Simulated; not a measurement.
# Simulated STM of W2NOS MXene, 2 layers, AB, part 2 of 3

Aim: Tersoff-Hamann images and vacuum spectra of W2NOS MXene, 2 layers, AB.

Plane-wave DFT, r2SCAN-D4, built-in PAW (the session's first sound run).

So far. Step 2 (Relaxing the slab): The lattice constant a goes from 3.054 to 2.933 Å.

**3. Band densities for the images**

This step: plane-wave DFT, r2SCAN-D4, built-in PAW; Tersoff-Hamann images.

In the Tersoff-Hamann model the current follows the density of the states between the Fermi level and the bias, at the tip's place. That density is a faint tail, so the mesh is dense, empty bands are added and converged tightly, and narrow windows give the spectrum.

The cell differs from the one that the last finished run ended in (c 58.384 → 31.601 Å).

File input.yaml:

```yaml
crystal:
  lattice:
    - [2.9330765486, 0.0, 0.0]
    - [-1.4665382743, 2.5401188023, 0.0]
    - [0.0, 0.0, 31.6013668312]
  atoms:
    - { symbol: S, position: [0.3333333333, 0.6666666667, 0.2689757075] }
    - { symbol: W, position: [0.6666666667, 0.3333333333, 0.3211352027] }
    - { symbol: "N", position: [0.0, 0.0, 0.3702174675] }
    - { symbol: W, position: [0.3333333333, 0.6666666667, 0.4120288445] }
    - { symbol: O, position: [0.6666666667, 0.3333333333, 0.4490749055] }
    - { symbol: S, position: [0.6666666667, 0.3333333333, 0.5512054949] }
    - { symbol: W, position: [0.0, 0.0, 0.6034078408] }
    - { symbol: "N", position: [0.3333333333, 0.6666666667, 0.6525018087] }
    - { symbol: W, position: [0.6666666667, 0.3333333333, 0.6942823278] }
    - { symbol: O, position: [0.0, 0.0, 0.7310242925] }
kpoints:
  mp_grid: { grid: [24, 24, 1] }
hamiltonian:
  xc: r2scan
  dispersion: d4
scf:
  occupations: { method: fermi_dirac, width: 0.05 }
  convergence: { dr2_threshold: 1.0e-09 }
  n_extra_bands: 18
efield:
  axis: 3
  dipole_correction: true
  ramp_position: 0.97
  ramp_width: 0.06
output:
  band_densities:
    - { e_range: [-1.0, 0] }
    - { e_range: [-1.5, 0] }
    - { e_range: [-2.5, 0] }
    - { e_range: [0, 1.0] }
    - { e_range: [0, 1.5] }
    - { e_range: [0, 2.5] }
    - { e_range: [-3.0, -2.8] }
    - { e_range: [-2.8, -2.6] }
    - { e_range: [-2.6, -2.4] }
    - { e_range: [-2.4, -2.2] }
    - { e_range: [-2.2, -2.0] }
    - { e_range: [-2.0, -1.8] }
    - { e_range: [-1.8, -1.6] }
    - { e_range: [-1.6, -1.4] }
    - { e_range: [-1.4, -1.2] }
    - { e_range: [-1.2, -1.0] }
    - { e_range: [-1.0, -0.8] }
    - { e_range: [-0.8, -0.6] }
    - { e_range: [-0.6, -0.4] }
    - { e_range: [-0.4, -0.2] }
    - { e_range: [-0.2, 0.0] }
    - { e_range: [0.0, 0.2] }
    - { e_range: [0.2, 0.4] }
    - { e_range: [0.4, 0.6] }
    - { e_range: [0.6, 0.8] }
    - { e_range: [0.8, 1.0] }
    - { e_range: [1.0, 1.2] }
    - { e_range: [1.2, 1.4] }
    - { e_range: [1.4, 1.6] }
    - { e_range: [1.6, 1.8] }
    - { e_range: [1.8, 2.0] }
    - { e_range: [2.0, 2.2] }
    - { e_range: [2.2, 2.4] }
    - { e_range: [2.4, 2.6] }
    - { e_range: [2.6, 2.8] }
    - { e_range: [2.8, 3.0] }
  band_residual_tolerance: 0.0001
  dos: { projected: true, e_range: [-5, 4] }
  write_potential: true
  write_density: true
  volumetric_format: npy
```

Launch:

```sh
dft run input.yaml --threads 4 --pin off --max-ram 12288MiB --backend cpu --events-out ev --progress --plain --runs-dir out
```

Numbers of over 12 decimals in the logs are rounded to 6 here.

The program printed:

```text
[...]
Crystal: 10 atoms, lattice volume = 235.442 Å³
Basis set: ecut = 500 eV, 6079 PW (Γ), exchange–correlation on 96×96×960 points (64 copies of the dense FFT grid, shifted against one another)
Bands: 63, of which v1, the nominal top of the filled ones, is band 45 counted from 1 (44 counted from 0)
Symmetry: 6 space group operations
[...]
k-points: 61 of 576 (time reversal used)
[...]
SCF iter   1: F=—  HF=-45309.162735 eV  |F-HF|=—  |Δ(HF+E_count)|=         —  Δρ=1.38e-2  dr2=2.07e1  dr2_τ=6.34e-1  ethr=1.77e-3  p=-0.012 e·Å  D=-9.44e-3 V/Å  ΔV_dip=0.30 eV  dr2_dipole=1.20e1  V_vac-E_F(+/−)=5.87/5.57 eV  ⟨swp⟩=8.9  Hψ=21123  notcnv=0  defer=149
efield: sawtooth ramp at fractional position 0.9700 (set: `efield.ramp_position`, or a place that a band, a saddle search or an elastic batch's reference lends), width 0.0600; the density the first Hamiltonian is built on has a dipole p = -0.012 e·Å; the dipole correction subtracts the counter field D = -9.44e-3 V/Å, which shifts the + side's vacuum level by +0.30 eV against the − side's; the planar-averaged density in the ramp window peaks in size at 3.3e-5 e/Å³
[...]
SCF iter   2: F=—  HF=-45309.277063 eV  |F-HF|=—  |Δ(HF+E_count)|=   1.14e-1  Δρ=3.96e-3  dr2=4.98e-1  dr2_τ=5.88e-2  ethr=1.77e-3  p=-0.043 e·Å  D=-3.28e-2 V/Å  ΔV_dip=1.04 eV  dr2_dipole=2.54e-1  V_vac-E_F(+/−)=5.99/4.96 eV  ⟨swp⟩=2.0  Hψ=4977  notcnv=0  defer=495
[...]
SCF iter  15: F=-45309.292546 eV  HF=-45309.292546 eV  |F-HF|=3.64e-11  |Δ(HF+E_count)|=  5.82e-11  Δρ=4.30e-8  dr2=2.81e-11  dr2_τ=4.79e-13  ethr=1.00e-12  p=-0.040 e·Å  D=-3.08e-2 V/Å  ΔV_dip=0.97 eV  dr2_dipole=1.19e-14  V_vac-E_F(+/−)=6.01/5.04 eV  ⟨swp⟩=6.4  Hψ=5940  notcnv=0
SCF 1 converged in 15 iterations: F = -45309.292546 eV  dr2 = 2.81e-11
[...]
SCF converged after 15 iterations
an eigenvalue changed by more than its tolerance at an iteration that met the thresholds in force, so the SCF went on 2 times, its first undamped step at iteration 12: the last check found none over its tolerance
Free energy (F): -45309.292546 eV
[...]
Internal energy: -45309.253099 eV  (E = F + TS)
E sigma→0 (E₀):  -45309.272822 eV
Entropy (-TS):   -0.039447 eV (-3.945 meV/atom)
Fermi energy:    5.952967 eV
Dipole field:    D = -0.030805 V/Å  (p = -0.040082 e·Å, saw-weighted, corrected)
Work function:   Φ+ = 6.0123 eV   Φ− = 5.0388 eV
Levels:          The Fermi level and band energies are counted from a zero that moves with the ramp; work functions are not
[...]
--- Band table (eV; the first three rows and the last of 61) ---
  k-point 0: bands = [... 41 lower, 3.9917, 5.2281, 5.2281, 5.2304, 5.2304, 6.0354, 6.0354, 6.0525, ... 14 higher]
  k-point 1: bands = [... 41 lower, 3.9938, 5.2572, 5.2638, 5.3250, 5.3314, 5.9858, 6.0012, 6.0401, ... 14 higher]
  k-point 2: bands = [... 41 lower, 4.0470, 5.2453, 5.2652, 5.5116, 5.5265, 5.8815, 5.8978, 6.1029, ... 14 higher]
  k-point 60: bands = [... 41 lower, 5.5064, 5.8960, 5.9135, 6.8512, 6.8629, 6.8768, 6.8791, 6.9098, ... 14 higher]
--- Band densities, each state counted as filled ---
  window                                       electrons  max residual (eV)  cut levels
  e_range: [-1, 0]                              4.687500             2.8e-6           0
  e_range: [-1.5, 0]                            6.562500             2.8e-6           0
  e_range: [-2.5, 0]                           10.333333             2.8e-6           0
  e_range: [0, 1]                               4.562500             1.9e-5           0
  e_range: [0, 1.5]                             6.791667             1.9e-5           0
  e_range: [0, 2.5]                            11.972222             3.1e-5           0
  e_range: [-3, -2.8]                           0.395833             1.3e-6           0
  e_range: [-2.8, -2.6]                         0.395833             1.3e-6           0
  e_range: [-2.6, -2.4]                         0.982639             1.8e-6           0
  e_range: [-2.4, -2.2]                         0.833333             1.3e-6           0
  e_range: [-2.2, -2]                           0.878472             2.4e-6           0
  e_range: [-2, -1.8]                           0.659722             2.4e-6           0
  e_range: [-1.8, -1.6]                         0.645833             2.4e-6           0
  e_range: [-1.6, -1.4]                         0.687500             2.5e-6           0
  e_range: [-1.4, -1.2]                         0.520833             2.6e-6           0
  e_range: [-1.2, -1]                           0.937500             2.8e-6           0
  e_range: [-1, -0.8]                           1.062500             2.8e-6           0
  e_range: [-0.8, -0.6]                         1.055556             2.5e-6           0
  e_range: [-0.6, -0.4]                         1.076389             2.5e-6           0
  e_range: [-0.4, -0.2]                         0.562500             2.2e-6           0
  e_range: [-0.2, 0]                            0.930556             2.4e-6           0
  e_range: [0, 0.2]                             1.118056             3.7e-6           0
  e_range: [0.2, 0.4]                           0.670139             9.1e-6           0
  e_range: [0.4, 0.6]                           1.107639             1.2e-5           0
  e_range: [0.6, 0.8]                           1.000000             1.9e-5           0
  e_range: [0.8, 1]                             0.666667             7.8e-6           0
  e_range: [1, 1.2]                             1.000000             1.2e-5           0
  e_range: [1.2, 1.4]                           0.708333             6.3e-6           0
  e_range: [1.4, 1.6]                           0.979167             7.7e-6           0
  e_range: [1.6, 1.8]                           0.729167             8.6e-6           0
  e_range: [1.8, 2]                             0.868056             9.5e-6           0
  e_range: [2, 2.2]                             1.020833             1.4e-5           0
  e_range: [2.2, 2.4]                           1.375000             3.1e-5           0
  e_range: [2.4, 2.6]                           1.020833             1.8e-5           0
  e_range: [2.6, 2.8]                           1.937500             3.5e-5           0
  e_range: [2.8, 3]                             1.076389             3.0e-5           0
```

Wall time 100 s (4 threads of Arm Neoverse V1, shared host); peak memory 1.9 GiB.

This step gave:

```yaml
energy_at_zero_smearing: -45309.2728 eV
work_function_upper_face: 6.012 eV
work_function_lower_face: 5.039 eV
dipole_along_the_normal: -0.04008 e·Å
decay_constant_at_minus_1_v: 1.425 Å⁻¹
decay_constant_at_minus_1p5_v: 1.451 Å⁻¹
decay_constant_at_minus_2p5_v: 1.472 Å⁻¹
decay_constant_at_plus_1_v: 1.279 Å⁻¹
decay_constant_at_plus_1p5_v: 1.274 Å⁻¹
decay_constant_at_plus_2p5_v: 1.278 Å⁻¹
step_between_the_vacuum_levels: 0.9735 eV
```

Tip height over the top atom over a1 and a2. Constant current at the density 3.412e-06 e/Å^3, sample bias +1 V.

Values in Å, 12 rows by 16 columns, each cell a mean:
```
3.56 3.56 3.54 3.53 3.51 3.49 3.48 3.47 3.48 3.48 3.50 3.52 3.54 3.55 3.56 3.56
3.55 3.54 3.53 3.51 3.49 3.48 3.47 3.47 3.48 3.49 3.51 3.52 3.54 3.55 3.55 3.55
3.53 3.52 3.50 3.49 3.48 3.47 3.47 3.47 3.48 3.49 3.51 3.52 3.53 3.54 3.54 3.54
3.50 3.50 3.49 3.48 3.47 3.47 3.47 3.47 3.48 3.49 3.50 3.51 3.51 3.52 3.51 3.51
3.48 3.48 3.47 3.47 3.47 3.47 3.47 3.47 3.48 3.48 3.49 3.49 3.49 3.49 3.49 3.49
3.47 3.47 3.47 3.47 3.48 3.47 3.47 3.47 3.47 3.47 3.47 3.47 3.47 3.47 3.47 3.47
3.48 3.48 3.49 3.49 3.49 3.49 3.48 3.48 3.47 3.46 3.46 3.46 3.46 3.46 3.46 3.47
3.50 3.50 3.51 3.51 3.51 3.50 3.49 3.48 3.46 3.46 3.45 3.45 3.45 3.46 3.47 3.48
3.52 3.53 3.53 3.53 3.52 3.51 3.49 3.48 3.46 3.45 3.45 3.45 3.46 3.48 3.49 3.51
3.54 3.55 3.55 3.54 3.53 3.51 3.49 3.48 3.46 3.46 3.46 3.47 3.48 3.50 3.52 3.53
3.56 3.56 3.56 3.55 3.53 3.51 3.49 3.48 3.47 3.47 3.47 3.49 3.51 3.52 3.54 3.55
3.57 3.56 3.55 3.54 3.52 3.51 3.49 3.48 3.47 3.47 3.49 3.50 3.52 3.54 3.56 3.56
```
Columns: a1 from 0 to 0.958; rows upwards: a2 from 0 to 0.958.

Tip height over the top atom over a1 and a2. Constant current at the density 2.107e-06 e/Å^3, sample bias -1.5 V.

Values in Å, 12 rows by 16 columns, each cell a mean:
```
3.55 3.55 3.54 3.53 3.51 3.50 3.49 3.48 3.49 3.49 3.50 3.51 3.53 3.54 3.55 3.55
3.54 3.53 3.52 3.51 3.50 3.49 3.49 3.49 3.49 3.50 3.51 3.52 3.53 3.54 3.54 3.54
3.52 3.52 3.51 3.50 3.49 3.49 3.49 3.49 3.50 3.50 3.51 3.52 3.52 3.53 3.53 3.53
3.50 3.50 3.50 3.49 3.49 3.49 3.49 3.49 3.49 3.50 3.50 3.50 3.51 3.51 3.51 3.51
3.49 3.49 3.49 3.49 3.49 3.49 3.49 3.49 3.49 3.49 3.49 3.49 3.49 3.49 3.49 3.49
3.48 3.48 3.49 3.49 3.49 3.49 3.49 3.48 3.48 3.47 3.47 3.47 3.47 3.47 3.47 3.47
3.48 3.49 3.50 3.50 3.50 3.50 3.49 3.48 3.47 3.46 3.46 3.45 3.45 3.46 3.47 3.47
3.50 3.51 3.51 3.51 3.51 3.50 3.49 3.48 3.46 3.45 3.45 3.45 3.45 3.46 3.47 3.48
3.52 3.52 3.53 3.52 3.52 3.50 3.49 3.47 3.46 3.45 3.45 3.45 3.46 3.47 3.49 3.50
3.53 3.54 3.54 3.53 3.52 3.51 3.49 3.47 3.46 3.46 3.46 3.47 3.48 3.49 3.51 3.52
3.55 3.55 3.54 3.54 3.52 3.51 3.49 3.48 3.47 3.47 3.47 3.48 3.50 3.52 3.53 3.54
3.55 3.55 3.54 3.53 3.52 3.50 3.49 3.48 3.48 3.48 3.49 3.50 3.52 3.53 3.54 3.55
```
Columns: a1 from 0 to 0.958; rows upwards: a2 from 0 to 0.958.

Tip height over the top atom over a1 and a2. Constant current at the density 1.823e-06 e/Å^3, sample bias -1 V.

Ten even steps from '0' (3.464 Å) to '9' (3.545 Å):
```
999876544322223445678999
998876543322233456788999
988765443222234456788999
877654433222334456778888
766544332222334456677777
655443322222334455666766
544433222222334445556655
443332222222333444455544
333222222222233333344333
222222222222222222333222
222222222222222222222222
222233333222211111111111
223333333322111100001111
233444443322110000000112
344444444322110000001122
445555544322100000001223
556666554322100000012234
667776654332100000123345
778877655432100001234556
888887665432110112345667
999987765322111122356778
999987654322111223456789
999987654322112234567899
999987654322222345678999
```
Columns: a1 from 0 to 0.958; rows upwards: a2 from 0 to 0.958.

Tip height over the top atom over a1 and a2. Constant current at the density 2.702e-06 e/Å^3, sample bias -2.5 V.

Values in Å, 12 rows by 16 columns, each cell a mean:
```
3.55 3.55 3.54 3.53 3.51 3.50 3.49 3.48 3.48 3.49 3.50 3.52 3.53 3.54 3.55 3.56
3.54 3.54 3.53 3.52 3.50 3.50 3.49 3.49 3.49 3.50 3.51 3.52 3.53 3.54 3.55 3.55
3.52 3.52 3.51 3.50 3.50 3.49 3.49 3.49 3.50 3.50 3.51 3.52 3.53 3.53 3.53 3.53
3.50 3.50 3.50 3.49 3.49 3.49 3.49 3.49 3.49 3.50 3.50 3.50 3.51 3.51 3.51 3.51
3.49 3.49 3.49 3.49 3.49 3.49 3.49 3.49 3.49 3.49 3.49 3.48 3.48 3.48 3.48 3.49
3.48 3.48 3.49 3.49 3.49 3.49 3.49 3.48 3.48 3.47 3.47 3.46 3.46 3.46 3.47 3.47
3.48 3.49 3.50 3.50 3.50 3.50 3.49 3.48 3.47 3.46 3.45 3.45 3.45 3.45 3.46 3.47
3.50 3.51 3.51 3.51 3.51 3.50 3.49 3.47 3.46 3.45 3.44 3.44 3.44 3.45 3.47 3.48
3.52 3.52 3.53 3.53 3.52 3.50 3.49 3.47 3.45 3.44 3.44 3.44 3.46 3.47 3.49 3.50
3.54 3.54 3.54 3.53 3.52 3.51 3.49 3.47 3.46 3.45 3.45 3.46 3.48 3.49 3.51 3.53
3.55 3.55 3.55 3.54 3.52 3.51 3.49 3.47 3.46 3.46 3.47 3.48 3.50 3.52 3.53 3.54
3.56 3.56 3.55 3.54 3.52 3.50 3.49 3.48 3.47 3.48 3.49 3.50 3.52 3.53 3.55 3.55
```
Columns: a1 from 0 to 0.958; rows upwards: a2 from 0 to 0.958.

Density over a1 and a2. Constant height 3.5 Å over the top atom, sample bias -1.5 V.

Ten even steps from '0' (1.81 × 1e-6 e/Å³) to '9' (2.49 × 1e-6 e/Å³):
```
999876544332233445678999
998776543333333456778999
887765443333334456778899
877655443333344556778888
766554433333344556677777
655444333333344455666666
544443333333344445555555
443333333333333444444444
333333333333333333333333
233333333333332222222222
223333333333222221111222
223333333332221111111112
233344443332211100001112
233444443322110000000112
344455444322110000001122
445555544322100000001223
556666554321100000011234
667776654321100000112345
777777654321100001123456
888887654321110111234567
899887654322111122345678
999987654322111223456789
999987654322222234567899
999887654322222345678899
```
Columns: a1 from 0 to 0.958; rows upwards: a2 from 0 to 0.958.

Table of local density of states 4 A over the top atom by energy, zero at the Fermi level; values in e/(Å³ eV):

```tsv
energy (eV)	mean over the cell	over O (atom 10)	over W (atom 9)	over N (atom 8)
-2.90	2.6e-8	2.9e-8	2.3e-8	2.6e-8
-2.70	2.4e-8	2.6e-8	2.3e-8	2.4e-8
-2.30	5.9e-8	7.3e-8	4.3e-8	6.0e-8
-2.10	1.8e-7	2.0e-7	1.6e-7	1.8e-7
-1.70	8.8e-8	1.1e-7	6.4e-8	8.9e-8
-1.50	7.1e-8	1.0e-7	2.8e-8	8.4e-8
-1.10	1.6e-7	2.0e-7	1.2e-7	1.7e-7
-0.90	5.0e-7	5.6e-7	4.6e-7	5.0e-7
-0.50	3.8e-7	3.9e-7	3.8e-7	3.8e-7
-0.30	3.7e-7	4.0e-7	3.5e-7	3.5e-7
-0.10	4.8e-7	5.4e-7	4.5e-7	4.7e-7
0.30	3.9e-7	4.6e-7	3.6e-7	3.6e-7
0.50	1.6e-6	1.7e-6	1.5e-6	1.5e-6
0.90	9.9e-7	1.1e-6	9.4e-7	9.5e-7
1.10	1.1e-6	1.2e-6	1.1e-6	1.1e-6
1.50	7.1e-7	7.9e-7	6.8e-7	6.6e-7
1.70	3.0e-7	3.5e-7	2.9e-7	2.7e-7
2.10	1.9e-7	2.1e-7	1.8e-7	1.7e-7
2.30	7.2e-8	9.0e-8	6.7e-8	6.0e-8
2.70	7.9e-6	7.9e-6	7.8e-6	7.9e-6
2.90	3.7e-6	3.7e-6	3.7e-6	3.7e-6
```

States from -1 to 0 eV. Planar mean of the window's density against height over the top atom:

```tsv
height over the top atom (Å)	planar mean of the window's density (e/Å³)
1.50	6.0e-4
1.75	2.8e-4
2.00	1.4e-4
2.25	6.6e-5
2.50	3.2e-5
2.75	1.6e-5
3.00	7.6e-6
3.25	3.7e-6
3.50	1.8e-6
3.75	8.9e-7
4.00	4.4e-7
4.25	2.1e-7
4.50	1.1e-7
4.75	5.2e-8
5.00	2.6e-8
5.25	1.3e-8
5.50	6.2e-9
5.75	3.1e-9
6.00	1.5e-9
6.25	7.6e-10
6.50	3.8e-10
6.75	1.9e-10
7.00	9.4e-11
```

Projected DOS per atom over height of the atomic layer and energy from the Fermi level. Layers: S W N W O S W N W O from below.

Values in states/eV, 22 rows by 10 columns, each cell a mean:
```
0.42 0.83 0.35 0.59 0.18 0.41 0.79 0.33 0.57 0.18
0.74 1.90 0.25 0.58 0.18 0.76 1.91 0.24 0.56 0.18
0.56 1.19 0.16 0.70 0.15 0.60 1.29 0.16 0.71 0.16
0.44 1.47 0.18 1.19 0.16 0.37 1.38 0.16 1.10 0.14
0.19 0.96 0.09 1.38 0.11 0.18 0.93 0.09 1.40 0.11
0.11 0.64 0.11 1.02 0.08 0.11 0.64 0.11 1.04 0.09
0.11 0.64 0.16 0.98 0.11 0.11 0.65 0.17 1.00 0.12
0.12 0.70 0.22 0.99 0.15 0.12 0.69 0.22 0.99 0.15
0.11 0.72 0.25 1.03 0.17 0.11 0.72 0.25 1.03 0.18
0.13 0.97 0.22 0.93 0.16 0.13 0.98 0.22 0.92 0.16
0.15 0.73 0.26 0.92 0.18 0.15 0.72 0.25 0.91 0.18
0.21 0.73 0.19 0.99 0.19 0.23 0.77 0.20 1.05 0.21
0.16 0.59 0.18 0.82 0.21 0.16 0.55 0.18 0.79 0.22
0.19 0.49 0.16 0.54 0.18 0.22 0.51 0.15 0.49 0.18
0.49 0.81 0.19 0.21 0.17 0.52 0.81 0.19 0.20 0.17
0.86 0.82 0.19 0.18 0.14 0.91 0.83 0.20 0.16 0.13
0.55 0.41 0.07 0.05 0.04 0.50 0.38 0.05 0.04 0.03
0.75 0.52 0.05 0.06 0.06 0.81 0.52 0.06 0.05 0.05
0.68 0.31 0.07 0.02 0.05 0.65 0.28 0.07 0.02 0.05
0.61 0.23 0.17 0.03 0.19 0.63 0.24 0.18 0.03 0.21
0.95 0.54 0.67 0.14 0.84 0.84 0.58 0.67 0.12 0.83
0.54 0.57 0.75 0.20 0.97 0.58 0.61 0.74 0.19 0.93
```
Columns: height of the atomic layer (Å) from 8.5 to 23.1 (not evenly spaced); rows upwards: energy from the Fermi level (eV) from -4.97 to 3.92.

Band density in the ca plane at fractional y = 0.333, with atoms of W and O and S within 0.2 Å of it.

Values in Å⁻³, 5 rows by 16 columns, each cell a mean:
```
0.02 0.03 0.05 0.01 0.01 0.03 0.02 0.05 0.02 0.09 0.15 0.03 0.00 0.00 0.00 0.00
0.01 0.02 0.18 0.03 0.01 0.02 0.01 0.04 0.02 0.12 0.14 0.05 0.00 0.00 0.00 0.00
0.02 0.03 0.05 0.01 0.01 0.03 0.02 0.05 0.02 0.09 0.15 0.03 0.00 0.00 0.00 0.00
0.03 0.10 0.02 0.00 0.00 0.01 0.04 0.07 0.02 0.03 0.05 0.01 0.00 0.00 0.00 0.00
0.03 0.10 0.02 0.00 0.00 0.01 0.04 0.07 0.02 0.03 0.05 0.01 0.00 0.00 0.00 0.00
```
Columns run along c (16.0 Å, from fractional 0.37 to 0.88 of the cell), rows up along a (2.9 Å). Atoms in or near the plane, at fractional coordinates: O at (0.45, 0.67), S at (0.55, 0.67), W at (0.69, 0.67).

Band density in the ca plane at fractional y = 0.333, with atoms of W and O and S within 0.2 Å of it.

Ten steps, logarithmic in the rise over the least value, from '0' (0.00 Å⁻³) to '9' (0.38 Å⁻³), each cell a mean:
```
00001123446788753346654554311235555446653357
00000111347887763235535887521346555335653468
00000001247877874134426999521356424335653468
00000112346888763245535787421245555335653468
00001123445788653356664554211234555456653356
00001234444566544556787532100123344577654445
00001234443456544554798531000112234678644444
00001234444566544556786532100123344567654445
```
Columns run along c (16.0 Å, from fractional 0.18 to 0.68 of the cell), rows up along a (2.9 Å). Atoms in or near the plane, at fractional coordinates: W at (0.32, 0.67), O at (0.45, 0.67), S at (0.55, 0.67).

Band density in the ca plane at fractional y = 0.333, with atoms of W and O and S within 0.2 Å of it.

Ten steps, logarithmic in the rise over the least value, from '0' (0.00 Å⁻³) to '9' (0.57 Å⁻³), each cell a mean:
```
00001234556788753345654554311346676556653356
00001112357888874234436887522467666545653368
00000111358878875234327999522467535435553468
00001122457888864334435787422467666545653357
00001234556788653446654454211345666556653456
00012345555566544555776432101233455677754445
00012345655566544554787531001122345678644444
00012345555677544556776432111234455677754445
```
Columns run along c (16.0 Å, from fractional 0.18 to 0.68 of the cell), rows up along a (2.9 Å). Atoms in or near the plane, at fractional coordinates: W at (0.32, 0.67), O at (0.45, 0.67), S at (0.55, 0.67).

By hand: a state at energy E under a flat barrier decays with κ = 0.512 √(barrier in eV) Å⁻¹. For the window at +1 V the mean barrier is 6.01 − (+0.50) = 5.51 eV, so κ = 1.20 Å⁻¹ for states at the zone centre; the fit gives 1.28 Å⁻¹. It is larger, as for states with momentum along the surface, which decay faster.

Over the biases and setpoints the corrugation runs from 0.082 to 0.12 Å.

(Part 2 of 3 ends here.)

[Logs are printed without paths, hosts, clocks, repeated set-up lines and the standing remarks that a program may print on its own settings, such as how far it seeks lower states.]

[Hosts, paths, dates, database ids (printed as entryN), source tags and the programs' standing remarks are cut or masked in the printed files.]
